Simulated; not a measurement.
**Charge state +1 of As_Si in SiC (F-43m)**

One charge state (+1) of a substitutional impurity in SiC (F-43m), run in a cell of 54 host atoms with 1 Si taken out and 1 As put in.

Program: an electronic-structure code. Level of theory: plane-wave PAW DFT, r2SCAN, HSE06 and PBE0; relaxation and single points of a defect supercell at fixed charge in a uniform background. Results are calculated unless marked as measured.

This is a report of a sequence of runs, with most program output left out.

In doubt: a hybrid run on one k-point (step 3), which bears on gaps, levels and energies; the hybrid run may have settled on a false gap or state (step 4), so the values of those runs are not to be relied on.

## 1. Set-up

The cell holds 54 atoms: 26 Si, 27 C and 1 As. Cell: a = 9.242 Å, b = 9.242 Å, c = 9.242 Å, α = 60.0°, β = 60.0°, γ = 60.0°. It derives from SiC (space group F-43m). Nearest the centre at fractional (0.333, 0.667, 0.667): As35 at 0.00 Å, C30 at 1.89 Å, C36 at 1.89 Å, C34 at 1.89 Å, C18 at 1.89 Å, Si25 at 3.08 Å, Si31 at 3.08 Å, Si23 at 3.08 Å. The cell carries charge +1.

As a file:

```xyz
54
Lattice="0.0000 6.5349 6.5349 6.5349 0.0000 6.5349 6.5349 6.5349 0.0000" Properties=species:S:1:pos:R:3 pbc="T T T"
Si    0.0000    0.0000    0.0000
C     1.0891    1.0891    1.0891
Si    2.1783    2.1783    0.0000
C     3.2674    3.2674    1.0891
Si    4.3566    4.3566    0.0000
C     5.4457    5.4457    1.0891
Si    2.1783    0.0000    2.1783
C     3.2674    1.0891    3.2674
Si    4.3566    2.1783    2.1783
C     5.4457    3.2674    3.2674
Si    6.5349    4.3566    2.1783
C     7.6240    5.4457    3.2674
Si    4.3566    0.0000    4.3566
C     5.4457    1.0891    5.4457
Si    6.5349    2.1783    4.3566
C     7.6240    3.2674    5.4457
Si    8.7132    4.3566    4.3566
C     9.8023    5.4457    5.4457
Si    0.0000    2.1783    2.1783
C     1.0891    3.2674    3.2674
Si    2.1783    4.3566    2.1783
C     3.2674    5.4457    3.2674
Si    4.3566    6.5349    2.1783
C     5.4457    7.6240    3.2674
Si    2.1783    2.1783    4.3566
C     3.2674    3.2674    5.4457
Si    4.3566    4.3566    4.3566
C     5.4457    5.4457    5.4457
Si    6.5349    6.5349    4.3566
C     7.6240    7.6240    5.4457
Si    4.3566    2.1783    6.5349
C     5.4457    3.2674    7.6240
Si    6.5349    4.3566    6.5349
C     7.6240    5.4457    7.6240
As    8.7132    6.5349    6.5349
C     9.8023    7.6240    7.6240
Si    0.0000    4.3566    4.3566
C     1.0891    5.4457    5.4457
Si    2.1783    6.5349    4.3566
C     3.2674    7.6240    5.4457
Si    4.3566    8.7132    4.3566
C     5.4457    9.8023    5.4457
Si    2.1783    4.3566    6.5349
C     3.2674    5.4457    7.6240
Si    4.3566    6.5349    6.5349
C     5.4457    7.6240    7.6240
Si    6.5349    8.7132    6.5349
C     7.6240    9.8023    7.6240
Si    4.3566    4.3566    8.7132
C     5.4457    5.4457    9.8023
Si    6.5349    6.5349    8.7132
C     7.6240    7.6240    9.8023
Si    8.7132    8.7132    8.7132
C     9.8023    9.8023    9.8023
```

Known beforehand: the electronic dielectric constant, 7.06, and the static one, 10.43, computed on the host (DFPT, PBEsol, on the r2SCAN cell), and a cell off the functional's own equilibrium shifts the ionic part.

The cell's shortest repeat is 9.2 Å.

The total moment is held at 2 μB.

## 2. Geometry, r2SCAN

Each atom starts 0.05 Å or so off its site in a random direction: a symmetric start keeps its symmetry, and would miss off-centre moves and Jahn–Teller distortions. Forces are taken on a 2×2×2 shifted mesh. The cell holds 1 electron fewer than the neutral one, with a uniform background that keeps it neutral on the whole. The moment is locked at 2 μB to get this spin state; other moments, where tried, are runs of their own.

The input, qp1_M2.relax/input.yaml:

```yaml
crystal:
  lattice:
    - [0.0, 2.17829624, 2.17829624]
    - [2.17829624, 0.0, 2.17829624]
    - [2.17829624, 2.17829624, 0.0]
  atoms:
    - { symbol: Si, position: [0.0, 0.0, 0.0] }
    - { symbol: C, position: [0.25, 0.25, 0.25] }
  supercell: [3, 3, 3]
  defects: [{ substitution: { at: 34, symbol: As } }]
total_charge: 1
basis:
  ecutwfc: 500
  xc_grid: 2
hamiltonian:
  xc: r2scan
  pseudopotentials: { kind: paw, paw: { folder: soft_1 } }
kpoints:
  mp_grid: { grid: [2, 2, 2], shift: [0.5, 0.5, 0.5] }
magnetization:
  spin_polarized: true
  initial_magnetization: 2
  spin_locking: { lock_magnetization: hard }
scf:
  occupations: { method: fixed }
  max_iter: 100
output:
  forces: true
  charged_corrections:
    epsilon: 7.06
    static_epsilon: 10.43
    defect_position: [0.333333, 0.666667, 0.666667]
relax:
  f_tol: 0.02
  max_steps: 60
  random_displacement: { amplitude: 0.05, seed: 5290 }
checkpoint:
  write: "../qp1_M2.relax.run"
  compress: false
  write_wavefunctions: true
  write_every: 100000
```

Launch:

```sh
> dft run input.yaml --threads 8 --pin off --max-ram 18841MiB --backend cpu --events-out ev --progress --plain --runs-dir out
```

Run time: 2.7 min. Hardware: 8 threads of Arm Neoverse V2, shared host; peak memory 5.1 GiB; 21 min of CPU time.

Step by step:

```
step  energy less that of the first step (eV)  largest force component (eV/Å)
   1                                   0.0000                          2.3636
   2                                  -1.4887                          1.2666
   3                                  -1.9904                          0.0994
   4                                  -1.9773                          0.1716
   5                                  -1.9936                          0.0362
   6                                  -1.9943                          0.0046
```

Relaxation step 4 was tried and not accepted.

The atoms that moved most (Å, from the sites as typed, ahead of the random displacement, the mean shift of all atoms taken out):

```
atom      dx      dy      dz  length
 C30  -0.025   0.026  -0.025   0.044
 C34  -0.025  -0.024   0.025   0.043
 C18   0.025  -0.024  -0.025   0.043
 C36   0.019   0.020   0.019   0.034
Si23   0.018  -0.014   0.018   0.029
 Si5   0.019  -0.015   0.014   0.028
Si21   0.014  -0.015   0.019   0.028
Si53  -0.013   0.016   0.017   0.027
```

The largest force component ends at 0.0046 eV/Å, within the tolerance of 0.02 eV/Å. The energy fell by 1.99 eV, counted from the randomly displaced start.

Neighbours of As35 at the end:

```
atom  distance (Å)
 C18         1.927
 C34         1.927
 C36         1.927
 C30         1.928
Si29         3.094
Si33         3.094
Si17         3.094
Si47         3.103
Si25         3.103
Si51         3.103
Si13         3.103
Si21         3.104
 Si5         3.104
Si53         3.110
Si31         3.110
Si23         3.111
```

## 3. Relaxing the atoms, HSE06

A change of functional changes the forces, most of all where a carrier localises, so the structure is relaxed again under HSE06.

The sampling is now one point at (¼, ¼, ¼).

The input, qp1_M2.hrelax/input.yaml:

```yaml
crystal:
  checkpoint: "../qp1_M2.relax.run"
  host: checkpoint
total_charge: 1
basis:
  ecutwfc: 420
  xc_grid: 2
hamiltonian:
  xc: hse06
  pseudopotentials: { kind: paw, paw: { folder: soft_1 } }
kpoints:
  mp_grid: { grid: [1, 1, 1], shift: [0.25, 0.25, 0.25] }
magnetization:
  spin_polarized: true
  initial_magnetization: 2
  spin_locking: { lock_magnetization: hard }
scf:
  occupations: { method: fixed }
  max_iter: 100
output:
  forces: true
  charged_corrections:
    epsilon: 7.06
    static_epsilon: 10.43
    defect_position: [0.333333, 0.666667, 0.666667]
relax:
  f_tol: 0.03
  max_steps: 40
  escape_saddle: false
checkpoint:
  write: "../qp1_M2.hrelax.run"
  compress: false
  write_wavefunctions: true
  write_every: 100000
```

Wall time 3.9 min (8 threads); peak memory 2 GiB.

Step by step:

```
step  energy less that of the first step (eV)  largest force component (eV/Å)
   1                                   0.0000                          0.3417
   2                                  -0.0286                          0.1940
   3                                  -0.0376                          0.0371
   4                                  -0.0380                          0.0044
```

The atoms that moved most (Å):

```
atom      dx      dy      dz  length
As35  -0.011  -0.011  -0.011   0.019
Si29   0.007  -0.012   0.007   0.015
 Si9  -0.007  -0.010  -0.007   0.014
 Si3   0.004  -0.010   0.004   0.012
Si49   0.005  -0.008   0.005   0.011
Si37  -0.005  -0.008  -0.005   0.011
Si17  -0.008   0.003   0.006   0.011
Si33   0.006   0.003  -0.008   0.011
```

The largest force component ends at 0.0044 eV/Å, within the tolerance of 0.03 eV/Å. The energy fell by 0.04 eV.

Neighbours of As35 at the end:

```
atom  distance (Å)
 C34         1.916
 C18         1.916
 C30         1.920
 C36         1.937
Si29         3.069
Si17         3.072
Si33         3.072
Si25         3.099
Si47         3.099
Si13         3.100
Si51         3.100
 Si5         3.104
Si21         3.104
Si31         3.123
Si53         3.123
Si23         3.127
```

## 4. Levels and charges at this geometry

Defect states can disperse in a cell of this size, so the energy is taken again at a 2×2×2 shifted mesh, on the relaxed structure. This run also reports how far each state near the gap is spread, and the spin density at the nuclei.

The sampling is now a 2×2×2 shifted mesh.

The input, qp1_M2.hyb/input.yaml:

```yaml
crystal:
  checkpoint: "../qp1_M2.hrelax.run"
  host: checkpoint
total_charge: 1
basis:
  ecutwfc: 420
  xc_grid: 2
hamiltonian:
  xc: hse06
  pseudopotentials: { kind: paw, paw: { folder: soft_1 } }
kpoints:
  mp_grid: { grid: [2, 2, 2], shift: [0.5, 0.5, 0.5] }
magnetization:
  spin_polarized: true
  initial_magnetization: 2
  spin_locking: { lock_magnetization: hard }
scf:
  occupations: { method: fixed }
  max_iter: 100
output:
  forces: true
  charged_corrections:
    epsilon: 7.06
    static_epsilon: 10.43
    defect_position: [0.333333, 0.666667, 0.666667]
  eigenvalues: true
  eigenstates: { localisation: true }
  populations: true
  efg: {}
  write_density: true
  write_potential: true
  volumetric_format: npy
checkpoint:
  read: "../qp1_M2.hrelax.run"
  write: "../qp1_M2.hyb.run"
  compress: false
  write_wavefunctions: false
  write_every: 100000
```

Wall time 5.8 min (8 threads); peak memory 8.1 GiB; 44 min of CPU time.

Under HSE06 at a 2×2×2 shifted mesh the largest force component on this structure is 0.36 eV/Å, so it isn't at rest in these settings.

From eigenstates.tsv, first k-point; energies on the run's zero. The participation number counts the atoms that a state is spread over, of 54; bands count from 0.

```
spin  band  energy (eV)  occupation  participation  largest share on  share
down   106        8.217        1.00           38.1               C40   0.04
down   107        8.222        1.00           36.0               C44   0.06
down   108        8.252        1.00           39.9               C10   0.04
down   109        8.382        1.00           42.4               C44   0.03
down   110        8.515        1.00           42.2               C16   0.03
down   111        8.972        1.00           39.9               C10   0.04
down   112        9.161        0.00           38.9               C10   0.04
down   113       12.383        0.00           48.4              As35   0.04
down   114       12.520        0.00           49.7              As35   0.03
down   115       12.520        0.00           49.7              As35   0.03
down   116       13.043        0.00           42.3              As35   0.06
  up   108        8.213        1.00           40.1               C10   0.04
  up   109        8.265        1.00           42.4               C44   0.03
  up   110        8.317        1.00           42.2               C16   0.03
  up   111        8.824        1.00           40.1               C10   0.04
  up   112        8.878        1.00           39.7               C10   0.04
  up   113       12.114        1.00           47.9              As35   0.05
  up   114       12.356        0.00           49.7              As35   0.03
  up   115       12.358        0.00           49.7              As35   0.03
  up   116       12.855        0.00           43.4              As35   0.06
  up   117       13.144        0.00           50.4              As35   0.03
  up   118       13.153        0.00           50.3              As35   0.03
```

Under HSE06 at the first k-point of a 2×2×2 shifted mesh, the highest filled state is spin up, spread over 48 of 54 atoms, and the lowest empty one, 2.95 eV below it, is spin down, spread over 39 of 54 atoms.

Löwdin populations of the atoms near the centre, and their excess over far atoms of the same element, which can also hold differences between inequivalent host sites (the log counts sites from 0):

```
atom  distance from the centre (Å)  electrons  excess
As35                          0.02     13.797       -
 C36                          1.91      4.877  -0.057
 C34                          1.92      4.879  -0.055
 C30                          1.93      4.880  -0.054
 C18                          1.93      4.879  -0.055
Si29                          3.09      2.964   0.005
Si33                          3.09      2.964   0.005
Si17                          3.09      2.964   0.005
```

The largest moments in the atoms' spheres: C10 0.04, C38 0.04, C44 0.03, C40 0.03, C2 0.03, C16 0.03 μB.

Contact couplings A = (2/3) μ0 ge μB gN μN ρs / (2S h), for each element's most abundant magnetic isotope:

```
atom  isotope  distance from the centre (Å)  contact spin density (e/Å³)  A (MHz)
 C36      13C                          1.91                        0.265     22.1
As35     75As                          0.02                        0.353     20.1
 C10      13C                          5.66                        0.194     16.1
 C34      13C                          1.92                        0.192     16.0
 C18      13C                          1.93                        0.192     16.0
 C30      13C                          1.93                        0.186     15.5
 C38      13C                          5.65                        0.171     14.2
 C46      13C                          3.61                        0.145     12.1
  C8      13C                          3.61                        0.145     12.1
  C4      13C                          3.61                        0.143     11.9
```

Spin density in the ac plane at fractional y = 0.667, through the centre, with atoms of Si and As within 0.45 Å of it.

Values in units of 1e-2 e/Å³, 13 rows by 16 columns, each cell a mean:
```
0.1 0.3 0.4 0.5 0.4 0.2 0.1 0.2 0.3 0.4 0.2 0.2 0.2 0.3 0.4 0.3
0.4 0.5 0.5 0.5 0.4 0.4 0.5 0.4 0.3 0.3 0.4 0.6 0.6 0.4 0.3 0.3
0.3 0.9 0.8 0.4 0.3 0.2 0.7 1.1 0.5 0.3 0.2 0.5 1.3 0.8 0.3 0.3
0.0 0.1 0.4 0.3 0.2 0.1 0.1 0.6 0.6 0.2 0.1 0.0 0.4 0.6 0.4 0.1
0.1 0.2 0.4 0.8 0.9 0.5 0.1 0.2 0.3 0.4 0.2 0.1 0.4 0.5 0.5 0.3
0.4 0.5 0.6 0.8 1.0 0.7 0.2 0.3 0.4 0.5 0.5 0.4 0.6 0.5 0.5 0.5
0.5 1.1 0.9 0.6 0.6 0.4 0.4 0.7 0.5 0.5 0.4 0.7 1.3 0.7 0.4 0.3
0.0 0.5 1.2 0.6 0.3 0.1 0.1 0.8 0.6 0.3 0.2 0.1 0.9 1.1 0.4 0.1
0.0 0.0 0.3 0.5 0.3 0.1 0.1 0.2 0.4 0.3 0.1 0.0 0.2 0.4 0.4 0.1
0.2 0.2 0.3 0.4 0.5 0.3 0.2 0.3 0.3 0.3 0.3 0.2 0.4 0.5 0.4 0.4
0.5 0.9 0.7 0.5 0.5 0.4 0.6 0.6 0.4 0.3 0.3 0.6 0.8 0.6 0.5 0.4
0.2 0.9 1.4 0.7 0.5 0.3 0.4 1.2 0.8 0.3 0.2 0.3 1.1 0.9 0.5 0.3
0.0 0.1 0.6 0.6 0.2 0.1 0.0 0.4 0.6 0.3 0.1 0.0 0.2 0.5 0.4 0.1
```
Columns run along a (9.2 Å), rows up along c (9.2 Å). Atoms in or near the plane, at fractional coordinates: Si at (0.00, 0.00), Si at (0.00, 0.33), Si at (0.00, 0.67), Si at (0.33, 0.00), Si at (0.33, 0.33), As at (0.33, 0.67), Si at (0.67, 0.00), Si at (0.67, 0.33), Si at (0.67, 0.67).

[end of part 1 of 2]

[Logs are printed without paths, hosts, clocks, repeated set-up lines and the standing remarks that a program may print on its own settings, such as how far it seeks lower states.]

[Hosts, paths, dates, database ids (printed as entryN), source tags and the programs' standing remarks are cut or masked in the printed files.]

[A defect's name tells the site on which it was built; relaxed atoms can leave that site.]

[For some hosts the program warned that the k-mesh of the response run may be too coarse for force constants and the static dielectric constant; such warnings are not shown here.]
